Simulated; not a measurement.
# Cr(100) / 5.25 Å vacuum / Cr(100): current against voltage, part 2 of 2

How does Cr(100) / 5.25 Å vacuum / Cr(100) conduct as the bias rises, and where does the voltage fall?

unnamed code; plane-wave DFT, PBE, PAW files; density and current solved under bias between two reservoirs (Landauer), atoms on ideal sites; PAW set soft_1 (the session's first sound run).

So far. Step 2 (Under bias): The biased cycles converged, and the potential of a lead differs from one period to the next by at most 48 meV, within some hundredths of an eV as wanted.

## 3. Differences of the sweep

This step: plane-wave DFT, PBE, PAW files; density and current solved under bias between two reservoirs (Landauer), differences of the sweep; PAW set soft_1.

The dI/dV by differences by bias:

| bias (V) | dI/dV by differences (G0 a cell) |
| --- | --- |
| 0.150 | 0.0946 |
| 0.450 | 0.0514 |
| 0.800 | 0.0557 |
| 1.250 | 0.0582 |
| 1.750 | 0.0549 |

## 4. The same junction, with changed settings: output.current_voltage.bias = [0.1, -0.3, -0.6]

A repeat with a changed input, to see how far the result depends on it.

This step: plane-wave DFT, PBE, PAW files; density and current solved under bias between two reservoirs (Landauer), atoms on ideal sites; changed: output.current_voltage.bias = [0.1, -0.3, -0.6]; PAW set soft_1.

Input file input.yaml:

```yaml
crystal:
  lattice:
    - [2.8839, 0.0, 0.0]
    - [0.0, 2.8839, 0.0]
    - [0.0, 0.0, 65.3924]
  atoms:
    - { symbol: Cr, position: [0.0, 0.0, 0.1070460787] }
    - { symbol: Cr, position: [0.5, 0.5, 0.1290968064] }
    - { symbol: Cr, position: [0.0, 0.0, 0.151147534] }
    - { symbol: Cr, position: [0.5, 0.5, 0.1731982616] }
    - { symbol: Cr, position: [0.0, 0.0, 0.1952489892] }
    - { symbol: Cr, position: [0.5, 0.5, 0.2172997168] }
    - { symbol: Cr, position: [0.0, 0.0, 0.2393504444] }
    - { symbol: Cr, position: [0.5, 0.5, 0.261401172] }
    - { symbol: Cr, position: [0.0, 0.0, 0.2834518996] }
    - { symbol: Cr, position: [0.5, 0.5, 0.3055026272] }
    - { symbol: Cr, position: [0.0, 0.0, 0.3275533548] }
    - { symbol: Cr, position: [0.5, 0.5, 0.3496040824] }
    - { symbol: Cr, position: [0.0, 0.0, 0.37165481] }
    - { symbol: Cr, position: [0.5, 0.5, 0.3937055376] }
    - { symbol: Cr, position: [0.0, 0.0, 0.4157562653] }
    - { symbol: Cr, position: [0.5, 0.5, 0.4378069929] }
    - { symbol: Cr, position: [0.0, 0.0, 0.4598577205] }
    - { symbol: Cr, position: [0.0, 0.0, 0.5401422795] }
    - { symbol: Cr, position: [0.5, 0.5, 0.5621930071] }
    - { symbol: Cr, position: [0.0, 0.0, 0.5842437347] }
    - { symbol: Cr, position: [0.5, 0.5, 0.6062944624] }
    - { symbol: Cr, position: [0.0, 0.0, 0.62834519] }
    - { symbol: Cr, position: [0.5, 0.5, 0.6503959176] }
    - { symbol: Cr, position: [0.0, 0.0, 0.6724466452] }
    - { symbol: Cr, position: [0.5, 0.5, 0.6944973728] }
    - { symbol: Cr, position: [0.0, 0.0, 0.7165481004] }
    - { symbol: Cr, position: [0.5, 0.5, 0.738598828] }
    - { symbol: Cr, position: [0.0, 0.0, 0.7606495556] }
    - { symbol: Cr, position: [0.5, 0.5, 0.7827002832] }
    - { symbol: Cr, position: [0.0, 0.0, 0.8047510108] }
    - { symbol: Cr, position: [0.5, 0.5, 0.8268017384] }
    - { symbol: Cr, position: [0.0, 0.0, 0.848852466] }
    - { symbol: Cr, position: [0.5, 0.5, 0.8709031936] }
    - { symbol: Cr, position: [0.0, 0.0, 0.8929539213] }
kpoints:
  mp_grid: { grid: [7, 7, 1] }
hamiltonian:
  xc: pbe
  pseudopotentials: { kind: paw, paw: { folder: soft_1 } }
scf:
  occupations: { method: fermi_dirac, width: 0.1 }
  max_iter: 80
output:
  current_voltage:
    leads: [[7, 9], [24, 26]]
    bias: [0.1, -0.3, -0.6]
    kmesh: [14, 14]
    de: 0.036
    electrode_ends: [16, 17]
  write_potential: true
  write_density: true
  volumetric_format: npy
```

Started as:

```console
> dft run input.yaml --threads 4 --pin off --max-ram 15360MiB --backend cpu --events-out ev --progress --plain --runs-dir out
```

Numbers of over 12 decimals in the logs are rounded to 6 here.

Output:

```text
[...]
Crystal: 34 atoms, lattice volume = 543.861 Å³
Basis set: ecut = 420 eV, 10567 PW (Γ)
Bands: 286, of which v1, the nominal top of the filled ones, is band 238 counted from 1 (237 counted from 0)
Symmetry: 16 space group operations
[...]
k-points: 10 of 49
[...]
SCF iter   1: F=—  HF=-114900.499372 eV  |F-HF|=—  |Δ(HF+E_count)|=         —  Δρ=2.28e-1  dr2=1.10e3  ethr=3.10e-3  ⟨swp⟩=8.1  Hψ=11856  notcnv=0
[...]
SCF iter  19: F=-114835.039634 eV  HF=-114835.039634 eV  |F-HF|=2.61e-8  |Δ(HF+E_count)|=   1.31e-8  Δρ=1.20e-6  dr2=3.06e-8  ethr=2.10e-11  ⟨swp⟩=14.4  Hψ=7766  notcnv=0
SCF 1 converged in 19 iterations: F = -114835.039634 eV  dr2 = 3.06e-8
[...]
bias +0 V, iteration  1: dr2 7.12e-3 eV, mean Fermi level 13.0093 eV
bias +0 V, iteration  2: dr2 3.95e-3 eV, mean Fermi level 13.0125 eV
bias +0 V, iteration  3: dr2 9.76e-4 eV, mean Fermi level 13.0102 eV
bias +0 V, iteration  4: dr2 2.23e-4 eV, mean Fermi level 13.0107 eV
bias +0 V, iteration  5: dr2 8.45e-6 eV, mean Fermi level 13.0111 eV
bias +0 V, iteration  6: dr2 5.90e-7 eV, mean Fermi level 13.0113 eV
bias +0 V, iteration  7: dr2 1.93e-7 eV, mean Fermi level 13.0113 eV
bias +0 V, iteration  8: dr2 4.15e-8 eV, mean Fermi level 13.0114 eV
bias +0.1 V, iteration  1: dr2 4.74e1 eV, mean Fermi level 13.0110 eV
bias +0.1 V, iteration  2: dr2 7.18e0 eV, mean Fermi level 13.0118 eV
bias +0.1 V, iteration  3: dr2 2.81e-2 eV, mean Fermi level 13.0112 eV
bias +0.1 V, iteration  4: dr2 3.13e-3 eV, mean Fermi level 13.0121 eV
bias +0.1 V, iteration  5: dr2 4.76e-4 eV, mean Fermi level 13.0121 eV
bias +0.1 V, iteration  6: dr2 1.05e-4 eV, mean Fermi level 13.0121 eV
bias +0.1 V, iteration  7: dr2 1.49e-5 eV, mean Fermi level 13.0121 eV
bias +0.1 V, iteration  8: dr2 2.13e-6 eV, mean Fermi level 13.0122 eV
bias +0.1 V, iteration  9: dr2 3.82e-7 eV, mean Fermi level 13.0122 eV
bias +0.1 V, iteration 10: dr2 7.51e-8 eV, mean Fermi level 13.0122 eV
bias -0.3 V, iteration  1: dr2 5.84e1 eV, mean Fermi level 13.0110 eV
bias -0.3 V, iteration  2: dr2 1.36e1 eV, mean Fermi level 13.0134 eV
bias -0.3 V, iteration  3: dr2 6.14e-1 eV, mean Fermi level 13.0093 eV
bias -0.3 V, iteration  4: dr2 1.75e-2 eV, mean Fermi level 13.0130 eV
bias -0.3 V, iteration  5: dr2 3.90e-3 eV, mean Fermi level 13.0133 eV
bias -0.3 V, iteration  6: dr2 1.19e-3 eV, mean Fermi level 13.0132 eV
bias -0.3 V, iteration  7: dr2 7.78e-5 eV, mean Fermi level 13.0134 eV
bias -0.3 V, iteration  8: dr2 1.02e-5 eV, mean Fermi level 13.0135 eV
bias -0.3 V, iteration  9: dr2 4.38e-6 eV, mean Fermi level 13.0135 eV
bias -0.3 V, iteration 10: dr2 1.37e-6 eV, mean Fermi level 13.0135 eV
bias -0.3 V, iteration 11: dr2 1.11e-6 eV, mean Fermi level 13.0135 eV
bias -0.3 V, iteration 12: dr2 2.95e-7 eV, mean Fermi level 13.0135 eV
bias -0.3 V, iteration 13: dr2 1.91e-8 eV, mean Fermi level 13.0135 eV
bias -0.6 V, iteration  1: dr2 2.67e-1 eV, mean Fermi level 13.0167 eV
bias -0.6 V, iteration  2: dr2 4.10e-2 eV, mean Fermi level 13.0173 eV
bias -0.6 V, iteration  3: dr2 9.37e-3 eV, mean Fermi level 13.0168 eV
bias -0.6 V, iteration  4: dr2 8.31e-4 eV, mean Fermi level 13.0169 eV
bias -0.6 V, iteration  5: dr2 1.26e-4 eV, mean Fermi level 13.0169 eV
bias -0.6 V, iteration  6: dr2 3.70e-5 eV, mean Fermi level 13.0169 eV
bias -0.6 V, iteration  7: dr2 2.04e-5 eV, mean Fermi level 13.0169 eV
bias -0.6 V, iteration  8: dr2 5.45e-6 eV, mean Fermi level 13.0169 eV
bias -0.6 V, iteration  9: dr2 1.12e-6 eV, mean Fermi level 13.0169 eV
bias -0.6 V, iteration 10: dr2 1.44e-7 eV, mean Fermi level 13.0169 eV
bias -0.6 V, iteration 11: dr2 2.42e-8 eV, mean Fermi level 13.0169 eV
transmission: 111 of 1044 steps passed
transmission: 211 of 1044 steps passed
[...]
transmission: 1044 of 1044 steps passed
[...]
SCF converged after 19 iterations
Free energy (F): -114835.039634 eV
[...]
Internal energy: -114833.814676 eV  (E = F + TS)
E sigma→0 (E₀):  -114834.427155 eV
Entropy (-TS):   -1.224958 eV (-36.028 meV/atom)
Fermi energy:    13.009633 eV
[...]
--- Band table (eV; the first three rows and the last of 10) ---
  k-point 0: bands = [... 234 lower, 12.7336, 12.7561, 12.7562, 12.7724, 12.7724, 12.7726, 12.7726, 12.8320, ... 44 higher]
  k-point 1: bands = [... 234 lower, 12.9089, 13.0130, 13.0131, 13.0176, 13.0185, 13.0275, 13.0275, 13.0911, ... 44 higher]
  k-point 2: bands = [... 234 lower, 12.9389, 12.9389, 12.9397, 12.9398, 13.1093, 13.1113, 13.2771, 13.2772, ... 44 higher]
  k-point 9: bands = [... 234 lower, 13.9064, 13.9129, 13.9208, 13.9208, 13.9209, 13.9217, 13.9291, 13.9337, ... 44 higher]
--- Current–voltage curve ---
[...]
electrodes : end at 30.07 and 35.32 Å
  density    : 566 bands, filled at a thermal energy of 1.000e-1 eV; current at 300 K
[...]
-0.3    -2.1986e-6          -1.9840e-6           -2.1910e-6       7.2116e-9     -0.279          -2.09e-3           30.3   13
      -0.6    -3.3959e-6          -2.6763e-6           -3.4285e-6       7.5671e-9     -0.568          -4.97e-3           30.9   11
  At 0 V the conductance is 8.5127e-6 S, 1.0235e14 S/m².
```

Run time: 32 min. Hardware: 4 threads of Arm Neoverse V1, shared host; peak memory 8.1 GiB; 2 h of CPU time.

Numbers from this step:

```yaml
current_at_0p1_v: 8.12e-7 A
voltage_drop_at_0p1_v: 0.08914 V
current_at_minus_0p3_v: -2.20e-6 A
voltage_drop_at_minus_0p3_v: -0.2794 V
current_at_minus_0p6_v: -3.40e-6 A
voltage_drop_at_minus_0p6_v: -0.5681 V
i_v_at_the_lowest_positive_bias_per_cell: 0.1048 G₀
```

Cell area 8.317 Å². Table of current through one cell, I by bias:

| bias (V) | current through one cell, I (μA) |
| --- | --- |
| -0.600 | -3.40 |
| -0.300 | -2.20 |
| 0.000 | 0 |
| 0.100 | 0.812 |

Curves for up to five of the biases; the window between the two Fermi levels is ±V/2. Transmission per spin, zone mean against energy, zero at the mean Fermi level; read off at these points:

| energy (eV) | 0 V | 0.1 V | -0.3 V | -0.6 V |
| --- | --- | --- | --- | --- |
| -0.576 | - | - | - | 0.0422 |
| -0.504 | - | - | - | 0.0388 |
| -0.468 | - | - | - | 0.0429 |
| -0.396 | - | - | 0.0387 | 0.0510 |
| -0.360 | - | - | 0.0579 | 0.0507 |
| -0.288 | 0.0605 | 0.0578 | 0.0461 | 0.0258 |
| -0.252 | 0.104 | 0.0431 | 0.0451 | 0.0446 |
| -0.216 | 0.0719 | 0.0754 | 0.0518 | 0.0774 |
| -0.180 | 0.0931 | 0.0893 | 0.0542 | 0.0425 |
| -0.108 | 0.119 | 0.115 | 0.0813 | 0.0504 |
| -0.072 | 0.122 | 0.117 | 0.0748 | 0.0610 |
| 0.000 | 0.104 | 0.0947 | 0.0938 | 0.0897 |
| 0.072 | 0.122 | 0.106 | 0.112 | 0.0834 |
| 0.108 | 0.149 | 0.117 | 0.119 | 0.0943 |
| 0.180 | 0.171 | 0.179 | 0.138 | 0.109 |
| 0.216 | 0.186 | 0.182 | 0.154 | 0.0991 |
| 0.288 | 0.189 | 0.177 | 0.138 | 0.103 |
| 0.360 | - | - | 0.158 | 0.147 |
| 0.396 | - | - | 0.172 | 0.159 |
| 0.468 | - | - | - | 0.170 |
| 0.504 | - | - | - | 0.134 |
| 0.576 | - | - | - | 0.137 |

Open channels of the leads at 0 V, zone mean against energy, zero at the Fermi level:

| energy (eV) | channels left | channels right |
| --- | --- | --- |
| -0.288 | 1.23 | 1.23 |
| -0.252 | 1.19 | 1.19 |
| -0.216 | 1.23 | 1.23 |
| -0.180 | 1.23 | 1.23 |
| -0.144 | 1.23 | 1.23 |
| -0.108 | 1.21 | 1.21 |
| -0.072 | 1.26 | 1.26 |
| -0.036 | 1.26 | 1.26 |
| 0.000 | 1.34 | 1.34 |
| 0.036 | 1.34 | 1.34 |
| 0.072 | 1.36 | 1.36 |
| 0.108 | 1.44 | 1.44 |
| 0.144 | 1.52 | 1.52 |
| 0.180 | 1.56 | 1.56 |
| 0.216 | 1.56 | 1.56 |
| 0.252 | 1.64 | 1.64 |
| 0.288 | 1.72 | 1.72 |

Hartree potential energy less that at 0 V, planar mean against z:

| z (Å) | 0.1 V (eV) | -0.3 V (eV) | -0.6 V (eV) |
| --- | --- | --- | --- |
| 0 | 3.9e-4 | 0.00118 | 0.00445 |
| 2 | 0.0208 | -0.0598 | -0.118 |
| 4 | 0.0406 | -0.119 | -0.236 |
| 6 | 0.0518 | -0.151 | -0.301 |
| 8 | 0.0507 | -0.148 | -0.294 |
| 10 | 0.0507 | -0.148 | -0.294 |
| 12 | 0.0502 | -0.147 | -0.293 |
| 14 | 0.0497 | -0.145 | -0.290 |
| 16 | 0.0490 | -0.143 | -0.287 |
| 18 | 0.0479 | -0.140 | -0.283 |
| 20 | 0.0469 | -0.138 | -0.278 |
| 22 | 0.0448 | -0.136 | -0.277 |
| 24 | 0.0444 | -0.136 | -0.277 |
| 26 | 0.0416 | -0.135 | -0.274 |
| 28 | 0.0341 | -0.131 | -0.268 |
| 30 | 0.0369 | -0.142 | -0.295 |
| 32 | -0.0154 | -0.0664 | -0.157 |
| 34 | -0.0107 | 0.0599 | 0.132 |
| 36 | -0.0362 | 0.124 | 0.234 |
| 38 | -0.0379 | 0.132 | 0.267 |
| 40 | -0.0395 | 0.133 | 0.275 |
| 42 | -0.0438 | 0.142 | 0.290 |
| 44 | -0.0440 | 0.145 | 0.294 |
| 46 | -0.0451 | 0.144 | 0.293 |
| 48 | -0.0464 | 0.147 | 0.298 |
| 50 | -0.0473 | 0.148 | 0.299 |
| 52 | -0.0481 | 0.150 | 0.302 |
| 54 | -0.0489 | 0.151 | 0.304 |
| 56 | -0.0491 | 0.152 | 0.305 |
| 58 | -0.0491 | 0.152 | 0.305 |
| 60 | -0.0498 | 0.152 | 0.306 |
| 62 | -0.0340 | 0.104 | 0.211 |
| 64 | -0.0138 | 0.0437 | 0.0896 |

The currents are -3.40e-6 A at -0.6 V, -2.20e-6 A at -0.3 V and 8.12e-7 A at 0.1 V.

## 5. Outcome

```json
{"conductance at 0 V": "1.0e14 S/m²", "current density at 0.3 V": "2.64e13 A/m²", "current density at 0.6 V": "4.08e13 A/m²", "current density at 1 V": "6.15e13 A/m²", "current density at 1.5 V": "8.87e13 A/m²", "current density at 2 V": "1.14e14 A/m²", "voltage drop at 2 V": "1.90 V"}
```

**Reading.** The junction passes 1.1e14 A/m² at 2 V and has a conductance of 1.0e14 S/m² at 0 V. With 0.11 G0 per surface cell the junction lies between tunnelling and contact. 94.8 % of the bias falls between the cuts in the two leads at 2 V, the rest at the reservoirs. I/V changes by a factor of 0.65 from 0.3 to 2 V: the curve is sublinear. I/V reads 1, 0.77, 0.70, 0.67 and 0.65 of its value at 0.3 V along the sweep, and the conductance at 0 V is 1.2 of it. At such a bias the atoms are still frozen at their places and the functional is that of the ground state; both are approximations. On every other k-point the current differs by up to 24 % (at 1.5 V), so the mesh isn't converged. The runs have no spin polarisation, although Cr can order magnetically, which would change the channels.

[Logs are printed without paths, hosts, clocks, repeated set-up lines and the standing remarks that a program may print on its own settings, such as how far it seeks lower states.]

[Hosts, paths, dates, database ids (printed as entryN), source tags and the programs' standing remarks are cut or masked in the printed files.]
